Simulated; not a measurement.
# Ge_C-Bi_Si in SiC (F-43m), charge −1, part 2 of 2

One charge state (−1) of a complex in SiC (F-43m), run in a cell of 54 host atoms with 1 C and 1 Si taken out and 1 Ge and 1 Bi put in.

Plane-wave PAW DFT, r2SCAN; relaxation and single points of a defect supercell at fixed charge in a uniform background.

So far: Starting point; Geometry, r2SCAN.

**3. Levels and charges at this geometry**

Level of this step: plane-wave PAW DFT, r2SCAN; single point of a charged defect supercell on the structure relaxed with r2SCAN; PAW set soft_1.

This run also reports how far each state near the gap is spread, and the spin density at the nuclei.

The input, qm1_M2.point/input.yaml:

```yaml
crystal:
  checkpoint: "../qm1_M2.relax.run"
  host: checkpoint
total_charge: -1
basis:
  ecutwfc: 500
  xc_grid: 2
hamiltonian:
  xc: r2scan
  pseudopotentials: { kind: paw, paw: { folder: soft_1 } }
kpoints:
  mp_grid: { grid: [2, 2, 2], shift: [0.5, 0.5, 0.5] }
magnetization:
  spin_polarized: true
  initial_magnetization: 2
  spin_locking: { lock_magnetization: hard }
scf:
  occupations: { method: fixed }
  max_iter: 80
output:
  forces: true
  eigenvalues: true
  charged_corrections:
    epsilon: 7.06
    static_epsilon: 10.43
    defect_position: [0.375, 0.375, 0.541667]
  eigenstates: { localisation: true }
  populations: true
  efg: {}
checkpoint:
  read: "../qm1_M2.relax.run"
  write: "../qm1_M2.point.run"
  compress: false
  write_wavefunctions: false
  write_every: 100000
```

Started as:

```sh
$ dft run input.yaml --threads 4 --pin off --max-ram 7536MiB --backend cpu --events-out ev --progress --plain --runs-dir out
```

Numbers of over 12 decimals in the logs are rounded to 6 here.

The log of the run:

```text
[...]
crystal.checkpoint: the structure is that of <dir>, a `relax` run, at its step 13: its result, under r2scan at a charge of -1 e; 54 atoms read, 0 with a starting moment; crystal.structure_sha256 for this input is
Bi: output.efg is read without spin–orbit coupling, which moves field gradients at and beside such atoms by some per cent and up to a factor of two; PAW files take it under magnetization.noncollinear and magnetization.spin_orbit
[...]
Crystal: 54 atoms, lattice volume = 558.142 Å³
Basis set: ecut = 500 eV, 14163 PW (Γ), exchange–correlation on 144×144×144 points (8 copies of the dense FFT grid, shifted against one another)
Bands: 174, of which v1, the nominal top of the filled ones, is band 119 counted from 1 (118 counted from 0)
Symmetry: 1 space group operations
[...]
k-points: 4 of 8 (time reversal used)
[...]
Stability of the state it starts from, as read at its close in the collinear treatment: not read, because the mixer in use, unlike msr1, does not test its closes by its own steps (another_mixer); its run was given moments
Starting moments: Σ|m| = 2 μB on 54 of 54 sites; this step starts from the density that it was given
[...]
SCF iter   1: F=—  HF=-39866.128442 eV  |F-HF|=—  |Δ(HF+E_count)|=         —  Δρ=3.82e-7 (↑3.82e-7 ↓3.79e-7)  dr2=2.22e-9  dr2_τ=1.16e-11  dr2_m=2.28e-12  M=2.000 μB ∫|m|=2.107 μB  β_m=1.20  ethr=2.95e-12  ⟨swp⟩=3.5  Hψ=3302  notcnv=0
[...]
SCF iter   2: F=-39866.128442 eV  HF=-39866.128442 eV  |F-HF|=6.18e-10  |Δ(HF+E_count)|=  5.31e-10  Δρ=2.88e-7 (↑2.88e-7 ↓2.88e-7)  dr2=1.31e-9  dr2_τ=6.53e-12  dr2_m=8.38e-14  M=2.000 μB ∫|m|=2.107 μB  ethr=1.00e-12  ⟨swp⟩=1.0  Hψ=1424  notcnv=0
SCF 1 converged in 2 iterations: F = -39866.128442 eV  dr2 = 1.31e-9
[...]
this state was not tested for a lower state beside it, because the mixer in use, unlike msr1, does not test its closes by its own steps (another_mixer; see scf.mixing.algorithm and scf.lower_state_search)
SCF converged after 2 iterations
Magnetization: 2.0000 μB (120.0000 up, 118.0000 down)
Absolute magnetization: 2.1101 μB (∫|ρ↑−ρ↓|, with the PAW one-centre terms)
[...]
Per-site moments (μB) at R_I (Å): [(0.00628909, 0.776165), (0.00593411, 0.776165), (0.00555241, 0.760609), [... 51 left out ...]
Free energy (F): -39866.128442 eV
[...]
Internal energy: -39866.128442 eV  (E = F + TS)
E sigma→0 (E₀):  -39866.128442 eV
Fermi energy:    12.600714 (↑ 12.944561, ↓ 10.901322) eV
[...]
--- Forces (eV/Å), atoms counted from 1 ---
  atom   1  Si     0.00109323     0.00134761     0.00457024
  atom   2  C     -0.00103232    -0.00136188     0.00017292
  [... 9 atoms left out ...]
  atom  12  C      0.00794467    -0.00050734    -0.00236876
  [... 10 atoms left out ...]
  atom  23  Si     0.00971953    -0.00280609     0.00452038
  atom  24  C     -0.00200429     0.00837530    -0.00116024
  [... 2 atoms left out ...]
  atom  27  Si     0.00363180     0.00295957    -0.00706293
  atom  28  Ge    -0.00065617    -0.00077218     0.00188949
  atom  29  Bi    -0.00193946    -0.00581071    -0.01040285
  atom  30  C     -0.00492626    -0.00330306    -0.00083278
  [... 2 atoms left out ...]
  atom  33  Si    -0.00313844    -0.00274566     0.00054065
  [... 7 atoms left out ...]
  atom  41  Si    -0.00478619     0.00196559    -0.01004806
  [... 3 atoms left out ...]
  atom  45  Si    -0.00264992    -0.00543686    -0.00012904
  [... 9 atoms left out ...]
  max |Σ_I F_I| component: 3.06e-3 eV/Å
--- PAW observables at the nuclei: V_zz in 10²¹ V/m², potentials from the cell's mean, atoms counted from 1 ---
  [... 22 lines on atoms farther from the defect left out ...]
  atom  12  C  V_zz =    +1.488920   η = 0.2047   by run symmetry: allowed
            electrostatic potential = -420.003116 V   contact ρ = 866.661039 e/Å³   contact ρ_s (e/Å³): all electrons +0.571238, valence +0.676687
  [... 20 lines on atoms farther from the defect left out ...]
  atom  23  Si V_zz =    +1.136018   η = 0.8147   by run symmetry: allowed
[...]
atom  24  C  V_zz =    +1.487669   η = 0.2051   by run symmetry: allowed
[...]
atom  27  Si V_zz =    -0.763985   η = 0.0698   by run symmetry: allowed
[...]
atom  28  Ge V_zz =   +19.146526   η = 0.0009   by run symmetry: allowed
[...]
atom  29  Bi V_zz =   -59.787551   η = 0.0069   by run symmetry: allowed
[...]
atom  30  C  V_zz =    +1.474373   η = 0.1453   by run symmetry: allowed
[...]
atom  33  Si V_zz =    -0.918055   η = 0.1228   by run symmetry: allowed
[...]
atom  41  Si V_zz =    +1.214621   η = 0.7114   by run symmetry: allowed
[...]
atom  45  Si V_zz =    -0.915828   η = 0.1220   by run symmetry: allowed
[...]
--- Charged-cell corrections in eV (Makov–Payne, q = -1.000 e, ε = 7.060 of the electrons, 10.430 with the ions) ---
[...]
E_corr1          = +0.357746  (monopole, q²α_M/2εL)
  F Makov-Payne    = n/a  (the rows are of the electrons' constant alone; dft place-levels tells what screens the charge)
[...]
--- Band table (eV; the first three rows and the last of 8) ---
[...]
[... further k-points left out ...]
--- Löwdin populations: 54 sites ---
  site symbol       q [e]    m [muB]
     0     Si      2.9716     0.0325
     1      C      4.9873     0.0124
  [... 9 atoms left out ...]
    11      C      4.9999     0.1829
  [... 10 atoms left out ...]
    22     Si      2.9468     0.0276
    23      C      5.0000     0.1829
  [... 2 atoms left out ...]
    26     Si      3.1378     0.0397
    27     Ge     14.3396     0.0118
    28     Bi     13.9360     0.0990
    29      C      5.0002     0.2010
  [... 2 atoms left out ...]
    32     Si      3.1366     0.0296
  [... 7 atoms left out ...]
    40     Si      2.9472     0.0259
  [... 3 atoms left out ...]
    44     Si      3.1366     0.0296
  [... 9 atoms left out ...]
  spilling = 0.010573 (of n_electrons = 238.000000)
```

The job ended after 50 s (4 threads of Arm Neoverse V2, shared host; peak memory 2.9 GiB).

States next to the filling edge at the first k-point, on the run's own zero (eigenstates.tsv). The participation number counts the atoms that a state is spread over, of 54; bands count from 0.

```
spin  band  energy (eV)  occupation  participation  largest share on  share
down   112        9.441        1.00           26.1               C12   0.08
down   113        9.711        1.00           31.5               C18   0.05
down   114        9.725        1.00           33.8               C48   0.05
down   115       10.271        1.00           11.4              Ge28   0.21
down   116       10.832        1.00           13.6              Ge28   0.18
down   117       10.901        1.00           11.0              Ge28   0.19
down   118       12.759        0.00           48.0              Si27   0.05
down   119       12.855        0.00           38.8               C12   0.06
down   120       12.908        0.00           47.2               Si3   0.04
down   121       13.372        0.00           35.8              Bi29   0.07
down   122       13.669        0.00           49.9              Si51   0.03
  up   114        9.693        1.00           32.8               C14   0.05
  up   115       10.194        1.00           11.3              Ge28   0.21
  up   116       10.755        1.00           11.7              Ge28   0.17
  up   117       10.764        1.00           13.2              Ge28   0.19
  up   118       12.370        1.00           17.8               C12   0.11
  up   119       12.546        1.00           45.8              Si27   0.05
  up   120       12.772        0.00           46.7               Si3   0.05
  up   121       13.124        0.00           43.0              Bi29   0.05
  up   122       13.479        0.00           49.5               Si5   0.03
  up   123       13.650        0.00           47.3              Si35   0.04
  up   124       13.710        0.00           46.1              Si27   0.04
```

Under r2SCAN at the first k-point of a 2×2×2 shifted mesh, the highest filled state is spin up, spread over 46 of 54 atoms, and the lowest empty one, 0.21 eV above it, is spin down, spread over 48 of 54 atoms.

Valence electrons by atom (Löwdin), nearest atoms first, with the excess over far atoms of the same element, which can also hold differences between inequivalent host sites (the log counts sites from 0):

```
atom  distance from the centre (Å)  electrons  excess
Ge28                          1.10     14.340       -
Bi29                          1.27     13.936       -
Si45                          2.63      3.137   0.173
Si33                          2.64      3.137   0.173
Si27                          2.64      3.138   0.174
 C24                          2.67      5.000   0.012
 C12                          2.67      5.000   0.012
 C30                          2.69      5.000   0.013
```

The largest moments in the atoms' spheres: C30 0.12, C12 0.11, C24 0.11, Bi29 0.05, C36 0.01, C48 0.01 μB.

Isotropic hyperfine couplings from the contact spin densities (Fermi contact term with core polarisation, no dipolar part), the largest:

```
atom  isotope  distance from the centre (Å)  contact spin density (e/Å³)  A (MHz)
Bi29    209Bi                          1.27                         67.0   3627.1
 C30      13C                          2.69                        0.634     52.8
 C12      13C                          2.67                        0.571     47.6
 C24      13C                          2.67                        0.571     47.6
  C6      13C                          3.88                        0.277     23.1
 C50      13C                          4.97                        0.233     19.4
Si25     29Si                          3.92                        0.252    -16.6
  C2      13C                          4.43                        0.199     16.6
 C38      13C                          4.96                        0.198     16.5
 C14      13C                          4.96                        0.198     16.5
```

**4. Outcome**

| Quantity | Value |
| --- | --- |
| charge | −1 |
| total moment | 2.00 μB, locked in the input |
| energy over the lowest state of this charge, uncorrected | 0.71 eV |
| energy gained in the first finished relaxation of this state as set up | 14.12 eV, from the randomly displaced start |
| largest displacement from the ideal sites | 0.35 Å |
| atoms nearest to the centre | Ge 1.10, Bi 1.27, Si 2.63, Si 2.64, Si 2.64, C 2.67, C 2.67, C 2.69 Å |
| highest filled state at the first k-point | spin up, spread over 46 of 54 atoms |
| lowest empty state at the first k-point | 0.21 eV above it, spin down, spread over 48 of 54 atoms |

What this shows: At charge −1 the cell relaxes by 14.12 eV from its start (a figure that depends in part on that start) in its first finished relaxation; after the last one (r2SCAN) atoms stand up to 0.35 Å from the ideal sites; at the first k-point the highest filled state is spread over 46 of 54 atoms and the lowest empty one lies 0.21 eV above it. Another run of this charge, with another spin or start, lies 0.71 eV lower under r2SCAN at a 2×2×2 shifted mesh, so this is not the ground state. The energy fell by 14.125 eV from the randomly displaced start; against the sites as typed, C30 ends farthest off, by 0.35 Å, once the mean shift is taken out. Under r2SCAN the spin or a carrier reads as spread out; as far as it is, those hyperfine couplings shrink as the cell grows and aren't those of a centre alone. Limits: r2SCAN makes the gap too small and tends to spread out bound carriers; spin–orbit coupling, which can matter with heavy atoms, is left out.

[Logs are printed without paths, hosts, clocks, repeated set-up lines and the standing remarks that a program may print on its own settings, such as how far it seeks lower states.]

[Hosts, paths, dates, database ids (printed as entryN), source tags and the programs' standing remarks are cut or masked in the printed files.]

[A defect's name tells the site on which it was built; relaxed atoms can leave that site.]

[For some hosts the program warned that the k-mesh of the response run may be too coarse for force constants and the static dielectric constant; such warnings are not shown here.]
